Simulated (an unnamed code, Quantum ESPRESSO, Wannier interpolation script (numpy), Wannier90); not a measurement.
## 1T MnI2 monolayer: anomalous Hall and Nernst conductivities from Wannier functions

Wanted: a Wannier model of 1T MnI2 monolayer with spin–orbit coupling, checked against the run, and its Hall response.

Calculated with the unnamed code; PBE with U = 4 eV on Mn, plane waves, spinors with spin–orbit coupling; Wannier interpolation.

Report form: the programs' logs are mostly left out.

## (1) Set-up

The cell holds 3 atoms: 1 Mn and 2 I. Its edges and angles: a = 3.814 Å, b = 3.814 Å, c = 16.210 Å, α = 90.0°, β = 90.0°, γ = 120.0°. own sheet built from covalent radii, 13 A of vacuum; start for a relaxation. Vacuum lies along c.

Structure file:

```cif
data_structure
_symmetry_space_group_name_H-M 'P 1'
_symmetry_Int_Tables_number 1
_cell_length_a 3.8142
_cell_length_b 3.8142
_cell_length_c 16.2100
_cell_angle_alpha 90.000
_cell_angle_beta 90.000
_cell_angle_gamma 120.000
_cell_volume 204.23
loop_
_atom_site_label
_atom_site_type_symbol
_atom_site_fract_x
_atom_site_fract_y
_atom_site_fract_z
_atom_site_occupancy
Mn1 Mn 0.00000 0.00000 0.50000 1
I2 I 0.33333 0.66667 0.59896 1
I3 I 0.66667 0.33333 0.40104 1
```

 

## (2) Coarse relaxation

The built sheet is only a guess, so atoms and in-plane cell are relaxed first, cheaply: no spin–orbit coupling and a coarse mesh. The height of the cell is held.

File input.yaml:

```yaml
crystal:
  lattice:
    - [3.81416, 0.0, 0.0]
    - [-1.90708, 3.303159, 0.0]
    - [0.0, 0.0, 16.21]
  atoms:
    - { symbol: Mn, position: [0.0, 0.0, 0.5], spin: 4.0 }
    - { symbol: I, position: [0.33333333, 0.66666667, 0.5989564] }
    - { symbol: I, position: [0.66666667, 0.33333333, 0.4010436] }
magnetization:
  spin_polarized: true
kpoints:
  mp_grid: { grid: [5, 5, 1] }
scf:
  occupations: { method: fermi_dirac, width: 0.05 }
  max_iter: 100
  lower_state_search: "off"
hamiltonian:
  xc: pbe
  hubbard:
    sites: [{ species: Mn, l: d, u_eff: 4.0 }]
    projectors: ortho-atomic
  pseudopotentials: { kind: paw, paw: { folder: soft_1 } }
relax:
  adjacent_minimum: "off"
  f_tol: 0.05
  max_steps: 40
  cell: { fix: [c, alpha, beta] }
```

Started as:

```bash
dft run input.yaml --threads 4 --pin off --max-ram 10240MiB --backend cpu --events-out ev --progress --plain --runs-dir out
```

Run time: 44 s. Hardware: 4 threads of Arm Neoverse N1, shared host; peak memory 0.59 GiB.

Step by step:

```
step  energy less that of the first step (eV)  largest force component (eV/Å)  pressure (GPa)  volume (Å³)
   1                                   0.0000                          1.6572            5.26       204.23
   2                                  -0.5711                          0.0359            1.48       216.08
   3                                  -0.7562                          0.0559            0.55       236.93
   4                                  -0.7799                          0.0255            0.10       246.80
   5                                  -0.7805                          0.0064            0.00       248.73
  6*                                  -0.7918                          0.0047            0.08       248.73
   7                                  -0.7924                          0.0012            0.02       250.53
  8*                                  -0.7925                          0.0012            0.02       250.53
```

Relaxation steps marked * repeat the geometry before them on a plane-wave basis chosen anew for their cell, so energy and pressure can jump there.

The run keeps the 12 symmetry operations that it works with, so distortions that break them were not tested.

```
cell as run  before  after   change
      a (Å)   3.814  4.225  +10.8 %
      b (Å)   3.814  4.225  +10.8 %
```

The atoms that moved most (Å, along periodic axes as changes of fractional coordinates times the final cell, across vacuum about the mean position):

```
atom     dx     dy      dz  length
  I2  0.000  0.000   0.071   0.071
  I3  0.000  0.000  -0.071   0.071
```

Final coordinates:

```xyz
3
Lattice="4.2245 0.0000 0.0000 -2.1123 3.6585 0.0000 0.0000 0.0000 16.2100" Properties=species:S:1:pos:R:3
Mn    0.0000    0.0000    8.1050
I     0.0000    2.4390    9.7801
I     2.1123    1.2195    6.4299
```

## (3) Relaxation

A finer mesh and a tighter force limit carry the relaxation on; a new start also renews the basis for the changed cell.

input.yaml, the sections that differ from step 2:

```yaml
crystal:
  lattice:
    - [4.2245032358, 0.0, 0.0]
    - [-2.1122516179, 3.6585271206, 0.0]
    - [0.0, 0.0, 16.21]
  atoms:
    - { symbol: Mn, position: [0.0, 0.0, 0.5], spin: 4.0 }
    - { symbol: I, position: [0.3333333333, 0.6666666667, 0.6033358349] }
    - { symbol: I, position: [0.6666666667, 0.3333333333, 0.3966641651] }
kpoints:
  mp_grid: { grid: [7, 7, 1] }
relax:
  adjacent_minimum: "off"
  f_tol: 0.01
  max_steps: 60
  cell: { fix: [c, alpha, beta] }
# magnetization, scf, hamiltonian: as in step 2
```

The job ended after 16 s (4 threads; peak memory 0.62 GiB).

Little changed from the start: no atom moved by 0.005 Å and no cell edge by 0.1 %.

The relaxations use PAW potentials, the runs below norm-conserving ones.

## (4) The state with spin–orbit coupling

Anomalous and spin Hall currents need spin–orbit coupling here, so the states are spinors from the start. The run fixes the density and the energy scale for the windows of the Wannier step. With the coupling on, the direction of the moments lowers the symmetry and decides which components may be finite. A path through the zone is solved too, as a test for the model.

Starting order: parallel moments, majority spin along (0.00, 0.00, 1.00).

File input.yaml:

```yaml
crystal:
  lattice:
    - [4.2245032358, 0.0, 0.0]
    - [-2.1122516179, 3.6585271206, 0.0]
    - [0.0, 0.0, 16.21]
  atoms:
    - { symbol: Mn, position: [0.0, 0.0, 0.5], spin: 4.0, spin_axis: [0.0, 0.0, 1.0] }
    - { symbol: I, position: [0.3333333333, 0.6666666667, 0.6033358349] }
    - { symbol: I, position: [0.6666666667, 0.3333333333, 0.3966641651] }
kpoints:
  mp_grid: { grid: [6, 6, 1] }
  band_path:
    path:
      - [0.0, 0.0, 0.0]
      - [0.5, 0.0, 0.0]
      - [0.3333333333, 0.3333333333, 0.0]
      - [0.0, 0.0, 0.0]
    npoints: 15
scf:
  occupations: { method: fermi_dirac, width: 0.05 }
  n_extra_bands: 9
  max_iter: 120
  lower_state_search: "off"
hamiltonian:
  xc: pbe
  pseudopotentials: { kind: nc_fr }
  hubbard: { sites: [{ species: Mn, l: d, u_eff: 4.0 }] }
magnetization:
  noncollinear: true
  spin_orbit: true
basis:
  ecutwfc: 1040.0
output:
  write_bands: true
  eigenvalues: true
checkpoint:
  write: ck
```

Run time: 2.7 min. Hardware: 4 threads; peak memory 3.9 GiB; 10 min of CPU time.

Read from the output:

```yaml
fermi_energy: -0.1584 eV
gap_the_smaller_of_mesh_and_path: 2.676 eV
magnetization: 4.998 μB
```

Spin moment about the atom, smooth weight 0.5 Å wide by atom:

```
atom  x (μB)  y (μB)  z (μB)  size
 Mn1    0.00    0.00    4.28  4.28
  I2    0.00    0.00    0.04  0.04
  I3    0.00    0.00    0.04  0.04
```

The run ends ferromagnetic, in the typed pattern.

The cutoff lies under the one recommended for these potentials, to save time; total energies need not be converged at it.

## (5) Topological invariants

The run restarts from the converged density, follows the filled states over planes of the zone, and reads parities where the symmetry of the state allows it.

Changes to input.yaml since step 4:

```diff
@@ -11,9 +11,2 @@
   mp_grid: { grid: [6, 6, 1] }
-  band_path:
-    path:
-      - [0.0, 0.0, 0.0]
-      - [0.5, 0.0, 0.0]
-      - [0.3333333333, 0.3333333333, 0.0]
-      - [0.0, 0.0, 0.0]
-    npoints: 15
 scf:
@@ -32,6 +25,5 @@
   ecutwfc: 1040.0
+checkpoint:
+  read: ck
 output:
-  write_bands: true
-  eigenvalues: true
-checkpoint:
-  write: ck
+  topological_invariants: true
```

It took 1.9 min on 4 threads; peak memory 3 GiB; 7.5 min of CPU time.

Planes of the zone:

```
normal   place          result
    b3  centre  Chern number 0
```

All planes carry Chern number 0, so the filled bands give no quantised Hall current.

## (6) Wannier functions

The dense sums are done on a tight-binding model made from this coarse mesh. The frozen window covers the Fermi energy, where the model has to be best; the outer window reaches high to give the trial orbitals states to project on.

Trial orbitals: Mn 4s, Mn 3d, I 5s and I 5p (28 spinor functions). The windows are counted from -0.12 eV, midway between the highest filled and the lowest empty state of the run before: outer to 10.0 eV above it, frozen to 2.2 eV.

Changes to input.yaml since step 5:

```diff
@@ -27,3 +27,12 @@
   read: ck
+  post_process_only: true
 output:
-  topological_invariants: true
+  wannier:
+    kmesh: [4, 4, 1]
+    projections:
+      - { species: Mn, l: s, shell: 4 }
+      - { species: Mn, l: d, shell: 3 }
+      - { species: I, l: s, shell: 5 }
+      - { species: I, l: p, shell: 5 }
+    seedname: w
+    disentanglement: { window: [-14.08, 9.88], frozen_window: [-14.08, 2.04] }
```

It took 3.9 min on 4 threads; peak memory 3.6 GiB; 15 min of CPU time.

The run warns that some states missed the solver's threshold; the test on the path below shows whether that reached the model.

The run wrote the overlaps, projections and energies for the next step.

## (7) Interpolation on dense meshes

Now the model is summed over the zone. Several meshes show the convergence; the finer ones use the symmetry of the state to skip equivalent points.

A script picks the subspace from the projections, lowers the spread by a short descent, and takes spin and orbital operators from the orthonormalised projections. Pairs of states closer than 0.02 eV are damped in the spin and orbital sums (the key broadening serves the optics alone). Meshes are rounded to multiples of the Wannier mesh, and the results are averaged over the point group, which imposes its zeros and equalities. The tops of the windows are set anew from the energies on the Wannier mesh. The cell holds 16.2 Å along the normal, vacuum included. Logs give S/cm of that cell; tables and results give the sheet's conductance, and components with a current or field along the normal have no meaning. The axis is that of the majority spin, which the programs print as a positive magnetization.

File berry.in:

```
seed = w
model = projections
fermi_energy = -0.12054
temperature = 100
threads = 4
moments = 0.000 0.000 4.280  0.000 0.000 0.036  0.000 0.000 0.036
meshes = 44 44 1  96 96 1  144 144 1
reduce_mesh = true
outer_window = -14.08 9.86
frozen_window = -14.08 2.29
subspace_iterations = 15
spread_steps = 150
start = atomic
broadening = 0.1
plane = -0.5 -0.5 -0.0  1 0 0  0 1 0
plane_points = 61
tight_binding_limit = true
bands_file = bands.tsv
path = 0 0 0  0.5 0 0  0.33333333 0.33333333 0  0 0 0
check_window = 2.84
```

Started as:

```bash
python berry.py berry.in
```

Wall time 12 s (4 threads); peak memory 0.13 GiB.

The model misses the run's bands near the Fermi energy by more than 50 meV r.m.s. or 400 meV, so its sums are not taken as properties.

This step gave:

| Item | Value |
| --- | --- |
| least singular value of the projections | 0.5003 |
| miss along the path near the Fermi energy, r.m.s. | 0.06189 eV |
| miss along the path near the Fermi energy, largest | 0.6164 eV |

## (8) A variant

This run tests a mistake that is easy to make.

File berry.in:

```
seed = w
model = projections
fermi_energy = -0.12054
temperature = 100
threads = 4
moments = 0.000 0.000 4.280  0.000 0.000 0.036  0.000 0.000 0.036
meshes = 44 44 1  96 96 1
reduce_mesh = true
subspace_iterations = 15
spread_steps = 150
start = atomic
broadening = 0.1
outer_window = -14.08 0.88
frozen_window = -14.08 -0.12
bands_file = bands.tsv
path = 0 0 0  0.5 0 0  0.33333333 0.33333333 0  0 0 0
check_window = 2.84
```

Started as:

```bash
python berry.py berry.in
```

Run time: 0.82 s. Hardware: 4 threads; peak memory 0.1 GiB.

The run ended with an error.

The program's message: “Error: fewer states in the outer window than functions at some k-point”

The change that led to it: outer_window = "-14.08 0.88" and frozen_window = "-14.08 -0.12".

The subspace is picked from the outer window, which must hold at least as many states as functions at every k-point. Its top has to go up.

## (9) A changed input

Changes to input.yaml since step 6:

```diff
@@ -37,2 +37,8 @@
     seedname: w
-    disentanglement: { window: [-14.08, 9.88], frozen_window: [-14.08, 2.04] }
+    disentanglement: { window: [-14.08, 0.38], conv_tol: 1.0e-07, mix: 1.0 }
+    minimise: true
+    stability_check: false
+    conv_tol: 1.0e-05
+    max_iter: 1500
+    write_tb: true
+    ahc: { kmesh: [12, 12, 1], sigma_tolerance_s_per_cm: 50.0 }
```

Started as:

```bash
dft run input.yaml --threads 4 --pin off --max-ram 10240MiB --backend cpu --events-out ev --progress --plain --runs-dir out
```

Run time: 64 s. Hardware: 4 threads; peak memory 2.3 GiB.

The run ended with an error.

The program's message: “Error: output.wannier: at mesh point 0 (counted from 0) output.wannier.disentanglement.window holds 21 states for 28 functions, beside 0 of inner shells that are left out. Raise the window's top, and …”

The fault put into the input: outer window too narrow.

The subspace is picked from the outer window, which must hold at least as many states as functions at every k-point. Its top has to go up.

## (10) Results

- Hall conductivities: none obtained

What this shows: No Hall value is taken from this chain: the model missed its limits, as told above.

[Logs and program files are shortened in this print: banners, set-up blocks, solver, clock and traceback lines can be left out without a mark of their own.]

[Logs are printed without paths, hosts, clocks, repeated set-up lines and the standing remarks that a program may print on its own settings, such as how far it seeks lower states.]

[Hosts, paths, dates, database ids (printed as entryN), source tags and the programs' standing remarks are cut or masked in the printed files.]

[Where a cell is said to come from a database of computed structures, the database is the Materials Project.]

[Lattice constants of own cells that a recipe calls measured were typed without a cited source.]

[This study's Quantum ESPRESSO runs used version 7.5.]
